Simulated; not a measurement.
# A ladder of settings on Ta(100)/ZrC(100) interface (56 atoms), part 2 of 2

One fixed geometry of Ta(100)/ZrC(100) interface (56 atoms) is solved on a ladder of settings. A setting counts as converged where the r.m.s. difference of forces stays under 1 % of the r.m.s. force.

Kohn-Sham DFT, PBE, PAW (set soft_2), plane waves.

The cell: 24 Ta, 16 Zr and 16 C. The host structure and its lattice constant were typed by rule, without a check against the phase diagram. The levels lack spin–orbit coupling.

So far. Step 3 (Cutoff 250 eV): Forces differ from the reference by 55 meV/Å r.m.s., 18 % of their size, far over a tolerance of 1 %; the energy by +240 meV/atom and the pressure by +0.96 GPa. The setting is coarser than the default on purpose. Step 4 (RPW86 exchange with PBE correlation+rVV10): Forces differ from the reference by 116 meV/Å r.m.s., 37 % of their size; the pressure by +2.5 GPa.

**5. Accuracy high**

The program's preset is set to high. The cutoff stays at 420 eV, so this doesn't test the plane-wave basis.

This step: Kohn-Sham DFT, PBE, PAW (set soft_2), plane waves.

Contents of input.yaml:

```yaml
crystal:
  lattice:
    - [13.6186, 0.0, 0.0]
    - [-1.60219, 6.40876, 0.0]
    - [0.0, 0.0, 11.98281]
  atoms:
    [... the 56 atom lines of step 2 ...]
kpoints:
  mp_grid: { grid: [2, 3, 2] }
hamiltonian:
  xc: pbe
scf:
  occupations: { method: methfessel_paxton, width: 0.15 }
output:
  forces: true
  stress: true
  populations: true
  dos:
    method: { smearing: { sigma: 0.1 } }
    de: 0.1
    projected:
      site_lists:
        C: [C]
        Ta: [0, 1, 2, 3, 4, 5, 6, 7, 8, 9, 10, 11, 12, 13, 14, 15, 16, 17, 18, 19, 20, 21, 22, 23]
        Zr: [Zr]
        ZrC: [24, 25, 26, 27, 28, 29, 30, 31, 32, 33, 34, 35, 36, 37, 38, 39, 40, 41, 42, 43, 44, 45, 46, 47, 48, 49, 50, 51, 52, 53, 54, 55]
  eigenvalues: true
accuracy: high
```

Started as:

```sh
dft run input.yaml --threads 4 --pin off --max-ram 8192MiB --backend cpu --events-out ev --progress --plain --runs-dir out
```

Numbers of over 12 decimals in the logs are rounded to 6 here.

The log of the run:

```text
[...]
Crystal: 56 atoms, lattice volume = 1045.840 Å³
Basis set: ecut = 420 eV, 20443 PW (Γ), exchange–correlation on 216×108×192 points (8 copies of the dense FFT grid, shifted against one another)
Bands: 341, of which v1, the nominal top of the filled ones, is band 284 counted from 1 (283 counted from 0)
Symmetry: 1 space group operations
[...]
k-points: 8 of 12 (time reversal used)
[...]
SCF iter   1: F=—  HF=-309320.424450 eV  |F-HF|=—  |Δ(HF+E_count)|=         —  Δρ=8.10e-3  dr2=6.12e0  ethr=1.77e-3  ⟨swp⟩=8.6  Hψ=12488  notcnv=0
[...]
SCF iter  10: F=—  HF=-309320.035338 eV  |F-HF|=—  |Δ(HF+E_count)|=  2.33e-10  S|Δr|=    0.00e0  Δρ=1.56e-7  dr2=5.75e-10  ethr=1.13e-12  ⟨swp⟩=2.0  Hψ=3497  notcnv=0
SCF iter  11: F=-309320.035338 eV  HF=-309320.035338 eV  |F-HF|=5.82e-11  |Δ(HF+E_count)|=  5.82e-11  S|Δr|=    0.00e0  Δρ=5.07e-8  dr2=6.82e-11  ethr=1.00e-12  ⟨swp⟩=4.0  Hψ=7213  notcnv=0
SCF 1 converged in 11 iterations: F = -309320.035338 eV  dr2 = 6.82e-11
[...]
SCF converged after 11 iterations
[...]
Free energy (F): -309320.035338 eV
[...]
Internal energy: -309320.054034 eV  (E = F + TS)
E sigma→0 (E₀):  -309320.040012 eV
Entropy (-TS):   0.018696 eV (0.334 meV/atom)
Fermi energy:    13.322461 eV
[...]
Σ components = -309320.035338   (vs F -309320.035338, Δ=0.00e0)
--- Forces (eV/Å), atoms counted from 1 ---
  atom   1  Ta     0.29277724     0.43854295     0.61761497
  atom   2  Ta     0.10821586    -0.35256360     0.22741438
  atom   3  Ta    -0.24531089    -0.27835139    -0.51518846
  atom   4  Ta     0.28920192     0.34489905     0.44430393
[...]
atom  56  C     -0.08933746    -0.29924680    -0.13313773
  max |Σ_I F_I| component: 1.02e-6 eV/Å
--- Stress (GPa, compression-positive) ---
       -8.817001      -0.381929       2.082273
       -0.381929      -8.141157       1.914734
        2.082273       1.914734     -13.053012
  P = ⅓ Tr σ = -10.0037 GPa (-100.037 kbar)
--- Band table (eV; the first three rows and the last of 8) ---
[...]
--- Löwdin populations: 56 sites ---
  site symbol       q [e]
     0     Ta     12.7634
     1     Ta     12.9420
     2     Ta     12.7548
[...]
55      C      4.7681
  spilling = 0.005777 (of n_electrons = 568.000000)
```

Run time: 4.6 min. Hardware: 4 threads of Arm Neoverse V1, shared host; peak memory 6.5 GiB; 18 min of CPU time.

Forces differ from the reference by 0.013 meV/Å r.m.s., 0.0042 % of their size, well within a tolerance of 1 %.

**6. Γ point alone**

Dropping to Γ tests how far the cell itself samples the zone.

input.yaml, as its differences from that of step 5:

```diff
@@ -8,3 +8,3 @@
 kpoints:
-  mp_grid: { grid: [2, 3, 2] }
+  mp_grid: { grid: [1, 1, 1] }
 hamiltonian:
@@ -18,3 +18,3 @@
   dos:
-    method: { smearing: { sigma: 0.1 } }
+    method: { smearing: { sigma: 0.08 } }
     de: 0.1
@@ -27,2 +27 @@
   eigenvalues: true
-accuracy: high
```

The log of the run:

```text
[...]
Crystal: 56 atoms, lattice volume = 1045.840 Å³
Basis set: ecut = 420 eV, 20443 PW (Γ), exchange–correlation on 192×90×162 points (8 copies of the dense FFT grid, shifted against one another)
Bands: 341, of which v1, the nominal top of the filled ones, is band 284 counted from 1 (283 counted from 0)
Symmetry: 1 space group operations
[...]
k-points: 1
[...]
SCF iter   1: F=—  HF=-309319.821567 eV  |F-HF|=—  |Δ(HF+E_count)|=         —  Δρ=1.76e-2  dr2=1.88e1  ethr=1.77e-3  ⟨swp⟩=13.0  Hψ=1687  notcnv=0
[...]
SCF iter   9: F=-309318.545410 eV  HF=-309318.545410 eV  |F-HF|=2.44e-8  |Δ(HF+E_count)|=   6.39e-8  S|Δr|=    0.00e0  Δρ=1.56e-6  dr2=6.01e-8  ethr=1.76e-11  ⟨swp⟩=15.0  Hψ=1371  notcnv=0
SCF 1 converged in 9 iterations: F = -309318.545410 eV  dr2 = 6.01e-8
[...]
SCF converged after 9 iterations
[...]
Free energy (F): -309318.545410 eV
[...]
Internal energy: -309318.464344 eV  (E = F + TS)
E sigma→0 (E₀):  -309318.525144 eV
Entropy (-TS):   -0.081066 eV (-1.448 meV/atom)
Fermi energy:    13.392229 eV
[...]
--- Forces (eV/Å), atoms counted from 1 ---
  atom   1  Ta     0.43063793     0.29147626     1.11648409
  atom   2  Ta    -0.03492897    -0.49005199     0.21897300
  atom   3  Ta    -0.23392539    -0.32366523    -1.03581841
  atom   4  Ta     0.31296775     0.50841842     0.53250937
  atom   5  Ta    -0.11796673     0.25947742     0.19858883
  atom   6  Ta    -0.38998077    -0.21716936    -0.93300790
  atom   7  Ta     0.15097087     0.49425569     0.42663521
  atom   8  Ta    -0.12736902     0.02608200     0.03159280
  atom   9  Ta    -0.32111797    -0.25822066    -1.07577368
  atom  10  Ta     0.34957296     0.28935308     0.98391205
  atom  11  Ta    -0.06826861    -0.45642720     0.30227644
  atom  12  Ta    -0.15477005    -0.37064343    -0.99331881
  atom  13  Ta     0.12947395     0.36908656     0.78948197
  atom  14  Ta    -0.12974487    -0.25736871     0.31711686
[...]
atom  55  Zr    -0.71785448     0.34001965     0.41616220
  atom  56  C      0.03675167    -0.55845197    -0.72235284
  max |Σ_I F_I| component: 2.82e-5 eV/Å
--- Stress (GPa, compression-positive) ---
      -10.559638      -0.605263       2.087536
       -0.605263      -8.769229       1.663143
        2.087536       1.663143     -14.901183
  P = ⅓ Tr σ = -11.4100 GPa (-114.100 kbar)
--- Band table (eV) ---
[...]
--- Löwdin populations: 56 sites ---
  site symbol       q [e]
     0     Ta     12.7857
     1     Ta     12.9400
     2     Ta     12.7674
[...]
55      C      4.7854
  spilling = 0.005755 (of n_electrons = 568.000000)
```

It took 17 s on 4 threads; peak memory 1.4 GiB; 65 s of CPU time.

Forces differ from the reference by 297 meV/Å r.m.s., 96 % of their size, far over a tolerance of 1 %; the energy by +27 meV/atom and the pressure by -1.4 GPa. The setting is coarser than the default on purpose.

**7. Cost against change**

Differences are against the plane-wave reference (Kohn-Sham DFT, PBE, PAW (set soft_2), plane waves), whose r.m.s. force component is 0.310 eV/Å. Energies are set beside the reference only for runs with its functional, potentials and electron count. The program adds a Pulay correction for the finite basis to its stress, so pressure follows the cutoff otherwise than in a code without one. Times are for 4 threads of Arm Neoverse V1, shared host. The reference's time includes ELF and grids, which some other runs skip.

```
                                      run  Δ force, r.m.s. (meV/Å)  share of r.m.s. force (%)  Δ energy (meV/atom)  Δ pressure (GPa)  cycles     time  host memory (GiB)
                                reference                        -                          -                    -                 -       8  4.3 min                6.3
                            cutoff 250 eV                     55.4                       17.9                  240             0.960       8    2 min                3.6
rPW86 exchange with PBE correlation+rVV10                      116                       37.5                    -              2.53       9  4.2 min                6.5
                            accuracy high                    0.013                     0.0042                    0                 0      11  4.6 min                6.5
                            Γ point alone                      297                       96.0                 26.6             -1.41       9     17 s                1.4
```

**8. What the reference run shows**

With the settings judged, the reference run is read for its physics.

Length of the force by element:

```
element  coordination  atoms  mean length of the force (eV/Å)  spread   least   most
      C           all     16                            0.326   0.122  0.0493  0.559
     Ta           all     24                            0.536   0.185   0.124  0.812
     Zr           all     16                            0.590   0.234   0.258   1.16
```

Löwdin charges by element (they lack the spilled electrons, 0.059 e an atom on average):

```
element  coordination  atoms  mean charge (e)  spread   least    most
      C           all     16           -0.767  0.0023  -0.771  -0.762
     Ta           all     24            0.173  0.0798   0.058   0.245
     Zr           all     16            0.713  0.0038   0.707   0.722
```

By region:

```
region  atoms  mean length of the force (eV/Å)
    Ta     24                            0.536
   ZrC     32                            0.458
```

States in the cell by windows of 1 eV, zero at the Fermi level; the larger projections on atomic orbitals stand beside the total:

```
from (eV)  to (eV)  total   ZrC  Ta d  Zr d   C p  Ta s   C s
      -18      -11    0.0   0.0   0.0   0.0   0.0   0.0   0.0
      -11      -10    2.4   2.4   0.0   0.1   0.0   0.0   1.1
      -10       -9   19.1  18.9   0.1   4.3   0.2   0.1  11.5
       -9       -8   10.5  10.3   0.1   1.8   0.1   0.0   7.7
       -8       -7    0.3   0.0   0.0   0.0   0.0   0.3   0.0
       -7       -6    2.7   0.1   0.1   0.0   0.0   2.4   0.0
       -6       -5    3.4   0.1   0.4   0.1   0.0   2.8   0.0
       -5       -4   13.7   5.4   2.8   1.9   2.5   5.3   0.1
       -4       -3   38.8  16.8  15.7   6.1   8.5   5.9   0.3
       -3       -2   61.3  37.7  20.8  14.7  21.1   1.9   0.4
       -2       -1   58.8  24.8  31.4  10.0  13.7   1.2   0.4
       -1        0   37.8  12.5  22.5   6.1   5.5   1.5   0.3
        0        1   47.2  11.8  30.9   8.0   2.6   2.1   0.2
```

The curve was stored every 0.10 eV, coarse against its broadening of 0.08 eV, so these counts are rough.

Between -26 and -18 eV lie 1 more states.

The stored curve holds about 250 of the 568 electrons; the rest, give or take the few that broadening carries across the Fermi level, lie in deeper levels below its range.

The levels nearest the highest filled one (over half full), pooled over k-points and spins:

```
level less the highest filled one (eV)  occupation
                                -0.016        1.18
                                 -0.01        1.11
                               -0.0087        1.10
                                -0.006        1.07
                               -0.0058        1.07
                                     0           1
                                0.0039       0.956
                                0.0046       0.948
                                0.0063       0.929
                                0.0149       0.833
                                 0.024       0.734
                                0.0301       0.668
```

Planar average of the electrostatic potential energy along the normal, with the Fermi level as zero, after a running mean with a triangular window 4 Å wide at its base:

```
height (Å)  potential energy (eV)
       0.0                  -8.29
       0.3                  -9.21
       0.7                  -9.95
       1.0                 -10.21
       1.3                 -10.39
       1.6                 -10.46
       2.1                 -10.29
       2.4                 -10.07
       2.7                  -9.76
       3.1                  -8.88
       3.4                  -7.84
       3.7                  -6.52
       4.0                  -5.20
       4.4                  -3.93
       4.7                  -3.80
       5.0                  -4.20
       5.5                  -5.61
       5.8                  -6.88
       6.1                  -8.12
       6.4                  -9.01
       6.8                  -9.43
       7.1                  -9.39
       7.4                  -9.33
       7.8                  -9.33
       8.1                  -9.38
       8.4                  -9.41
       8.7                  -9.20
       9.2                  -8.00
       9.5                  -6.70
       9.8                  -5.38
      10.2                  -3.91
      10.5                  -3.49
      10.8                  -3.63
      11.1                  -4.37
      11.5                  -6.30
      11.8                  -7.68
```

Electrostatic potential energy in the ca plane at fractional y = 0.632, with atoms of Ta and Zr and C within 0.2 Å of it. With pseudopotentials it is smooth inside the atoms' cores, unlike the true potential.

Ten even steps from '0' (-42 eV) to '9' (17 eV), each cell a mean:
```
6789999876789998765679998899999887
9886557889999999998999999999999999
9863003689999999999999999999999999
9863013799999998765679999899999999
9987667899999997300048973259999999
9999999999999997300038872048999999
9999889999999998754578998789999999
9976446899999999999999998889999999
9862003699999999999999987788999999
9874225799999999988899988889999999
8888778888889999877789999999999988
5689999765578999887889999999999865
4579998754568999998999987678999864
7788888877789999953589741025899987
9999889999999999820278620004899999
8999999998899999987899863347899998
3579998743468999999999998889999864
0048997400026899999999999999998620
0258998410137999998999987678998630
6789999865678999987799852147899876
9999889999999999987899863247899999
9998888999999999988899987788999999
6788988876788998754578998899999887
5689999865578998620268987689999865
```
Columns run along c (12.0 Å; values clipped at the 3rd and 97th percentile), rows up along a (13.6 Å). Atoms in or near the plane, at fractional coordinates: Ta at (0.27, 0.25), Ta at (0.00, 0.25), Zr at (0.53, 0.78), C at (0.73, 0.78), Zr at (0.73, 0.40).

Valence density in the ca plane at fractional y = 0.632, with atoms of Ta and Zr and C within 0.2 Å of it. It is the smooth field of the valence electrons, not physical close to the nuclei.

Values in e/Å³, 13 rows by 16 columns, each cell a mean:
```
0.4 0.4 0.6 0.4 0.4 0.2 0.1 0.2 0.7 0.4 0.2 0.4 0.3 0.1 0.1 0.3
0.2 1.9 3.6 0.9 0.2 0.1 0.1 0.1 0.4 0.2 0.2 0.3 0.2 0.1 0.1 0.1
0.2 0.6 0.9 0.4 0.2 0.1 0.1 0.9 3.4 2.0 0.4 1.2 0.9 0.2 0.1 0.1
0.2 0.3 0.4 0.3 0.2 0.1 0.1 0.4 1.6 0.8 0.3 0.7 0.6 0.1 0.1 0.1
0.2 1.7 3.2 0.8 0.2 0.1 0.1 0.1 0.4 0.3 0.2 0.4 0.3 0.1 0.1 0.1
0.3 0.7 1.2 0.4 0.3 0.1 0.1 0.2 0.5 0.3 0.2 0.4 0.3 0.1 0.1 0.2
1.3 0.3 0.3 0.5 1.5 0.5 0.1 0.2 0.4 0.3 0.2 0.4 0.3 0.1 0.1 1.0
0.4 0.3 0.3 0.3 0.4 0.2 0.1 0.4 1.3 0.8 0.6 3.0 2.6 0.3 0.1 0.3
0.5 0.3 0.2 0.3 0.6 0.2 0.1 0.2 0.7 0.4 0.3 1.4 1.1 0.1 0.1 0.4
3.6 0.7 0.3 1.7 4.0 1.8 0.1 0.1 0.2 0.2 0.1 0.2 0.2 0.1 0.3 3.1
1.3 0.4 0.3 0.6 1.6 0.5 0.1 0.2 0.7 0.6 0.3 1.7 1.2 0.2 0.2 1.0
0.2 0.3 0.3 0.3 0.2 0.1 0.1 0.2 0.6 0.4 0.2 0.9 0.7 0.1 0.1 0.2
0.8 0.3 0.3 0.4 1.0 0.4 0.1 0.4 2.0 1.0 0.3 0.7 0.6 0.1 0.1 0.6
```
Columns run along c (12.0 Å), rows up along a (13.6 Å). Atoms in or near the plane, at fractional coordinates: Ta at (0.27, 0.25), Ta at (0.00, 0.25), Zr at (0.53, 0.78), C at (0.73, 0.78), Zr at (0.73, 0.40).

Mean Löwdin charges: C -0.77, Ta +0.17, Zr +0.71 e (they miss 0.58 % of the electrons, so they add up to more than the cell's charge). Within 0.4 eV of the Fermi level the largest share is Ta d (68 % of the projected weight).

**9. Structure statistics**

These statistics describe the geometry on which the runs were made.

Density 9.52 g/cm³, 18.68 Å³ an atom.

Pair distribution functions g(r), in bins of 0.2 Å:

```
r (Å)  total  Ta-Ta  Ta-C  Ta-Zr    C-C   C-Zr  Zr-Zr
 2.20   0.26   0.00  0.00   0.00   0.00   1.57   0.00
 2.40   3.62   0.00  0.00   0.00   0.00  22.16   0.00
 2.60   0.00   0.00  0.00   0.00   0.00   0.00   0.00
 2.80   2.01  10.95  0.00   0.00   0.00   0.00   0.00
 3.00   0.06   0.34  0.00   0.00   0.00   0.00   0.00
 3.20   1.71   3.37  0.00   0.00   6.35   0.00   7.00
 3.40   3.38   4.05  1.20   1.38  12.60   0.00  11.95
 3.60   0.28   0.00  0.58   0.57   0.00   0.00   0.00
 3.80   0.41   0.00  0.93   0.77   0.00   0.00   0.00
 4.00   0.98   0.00  0.00   0.00   0.00   6.00   0.00
 4.20   0.05   0.00  0.00   0.00   0.00   0.29   0.00
 4.40   0.04   0.00  0.00   0.16   0.00   0.00   0.00
 4.60   1.98   4.65  0.93   0.87   4.18   0.00   4.19
 4.80   0.55   0.65  0.89   0.47   0.58   0.00   0.58
 5.00   0.64   0.00  1.16   1.44   0.00   0.00   0.00
 5.20   2.50   0.00  1.29   1.33   0.00  11.41   0.00
 5.40   0.92   4.97  0.00   0.00   0.00   0.00   0.00
 5.60   0.78   1.41  0.79   0.82   0.70   0.00   0.91
 5.80   1.70   1.19  1.19   1.19   5.65   0.00   5.45
 6.00   0.40   0.00  0.78   0.84   0.00   0.00   0.00
 6.20   0.39   0.00  0.79   0.79   0.00   0.00   0.00
 6.40   0.59   0.00  1.28   1.14   0.00   0.00   0.00
 6.60   1.35   1.59  1.29   1.43   2.38   0.00   2.38
 6.80   0.72   0.00  1.60   1.34   0.00   0.00   0.00
 7.00   0.92   0.00  0.40   0.53   0.00   4.23   0.00
 7.20   1.18   1.79  1.75   1.73   0.00   0.00   0.00
 7.40   2.24   3.39  1.41   1.39   5.72   0.00   5.72
 7.60   0.64   0.00  1.25   1.33   0.00   0.08   0.00
```

A closer look about Zr37, which bears the longest force: 15 atoms, nearest first, numbered in the order of the input, with positions taken from that point.

```
atom      x      y      z  distance (Å)  Löwdin charge (e)     Fx     Fy  Fz (eV/Å)
Zr37   0.00   0.00   0.00          0.00               0.72   0.95   0.65       0.14
 C54  -1.18  -2.00   0.05          2.32              -0.76   0.09   0.40      -0.09
 C38  -1.96   1.27   0.03          2.33              -0.77  -0.07  -0.40      -0.08
 C50   2.04  -1.16   0.00          2.35              -0.77  -0.05  -0.01       0.01
 C40   0.04   0.03   2.36          2.37              -0.77  -0.20  -0.13      -0.12
 C34   1.25   2.05   0.00          2.40              -0.77  -0.16  -0.05       0.05
Zr41  -3.15  -0.78   0.00          3.24               0.71  -0.05   0.13       0.22
Zr53   0.83  -3.18   0.02          3.28               0.71   0.60   0.22      -0.04
Zr55  -1.16  -1.98   2.37          3.30               0.71  -0.63  -0.13       0.01
Zr39  -1.95   1.24   2.37          3.31               0.72  -0.68  -0.37      -0.13
Zr53  -0.78   3.23   0.02          3.32               0.71   0.60   0.22      -0.04
Zr51   2.02  -1.18   2.37          3.33               0.71   0.23   0.10      -0.32
Zr33   3.25   0.84  -0.01          3.36               0.71  -0.21   0.10       0.11
Zr35   1.22   2.03   2.38          3.36               0.72   0.26  -0.16      -0.34
Ta12   0.00  -1.38  -3.15          3.44               0.22  -0.22  -0.35      -0.44
```

**10. What came out**

```
free energy per atom        : -5523.5721 eV/atom
density                     : 9.518 g/cm³
pressure                    : -10 GPa
r.m.s. force component      : 0.3098 eV/Å
wall time of the 5 DFT runs : 15 min
```

Tightening the reference moves its forces by 0.0042 % with the preset high at the same cutoff, within the tolerance. No finished run tests a higher cutoff or a denser k-mesh on its own, so convergence there is open, and in a cell without a clear gap sampling can be the largest error. Of the other numerical variants, cutoff 250 eV (18 %) and Γ point alone (96 %) lie over 1 %. The change to rPW86 exchange with PBE correlation+rVV10 moves the forces by 116 meV/Å r.m.s. (37 %).

40 levels are partly filled, by over 2 % (on the run's k-points): no clear gap opens at this level. Levels of broken or missing bonds inside a gap of the host would look the same.

**Limits.** The geometry was built by rule, was displaced at random and isn't relaxed at this level: its force components are 0.31 eV/Å r.m.s. The stress is far from hydrostatic: its diagonal is -8.8, -8.1, -13.1 GPa, compression counted positive. The pressure of -10 GPa means that a free cell would contract at this level.

[Logs are printed without paths, hosts, clocks, repeated set-up lines and the standing remarks that a program may print on its own settings, such as how far it seeks lower states.]

[Hosts, paths, dates, database ids (printed as entryN), source tags and the programs' standing remarks are cut or masked in the printed files.]
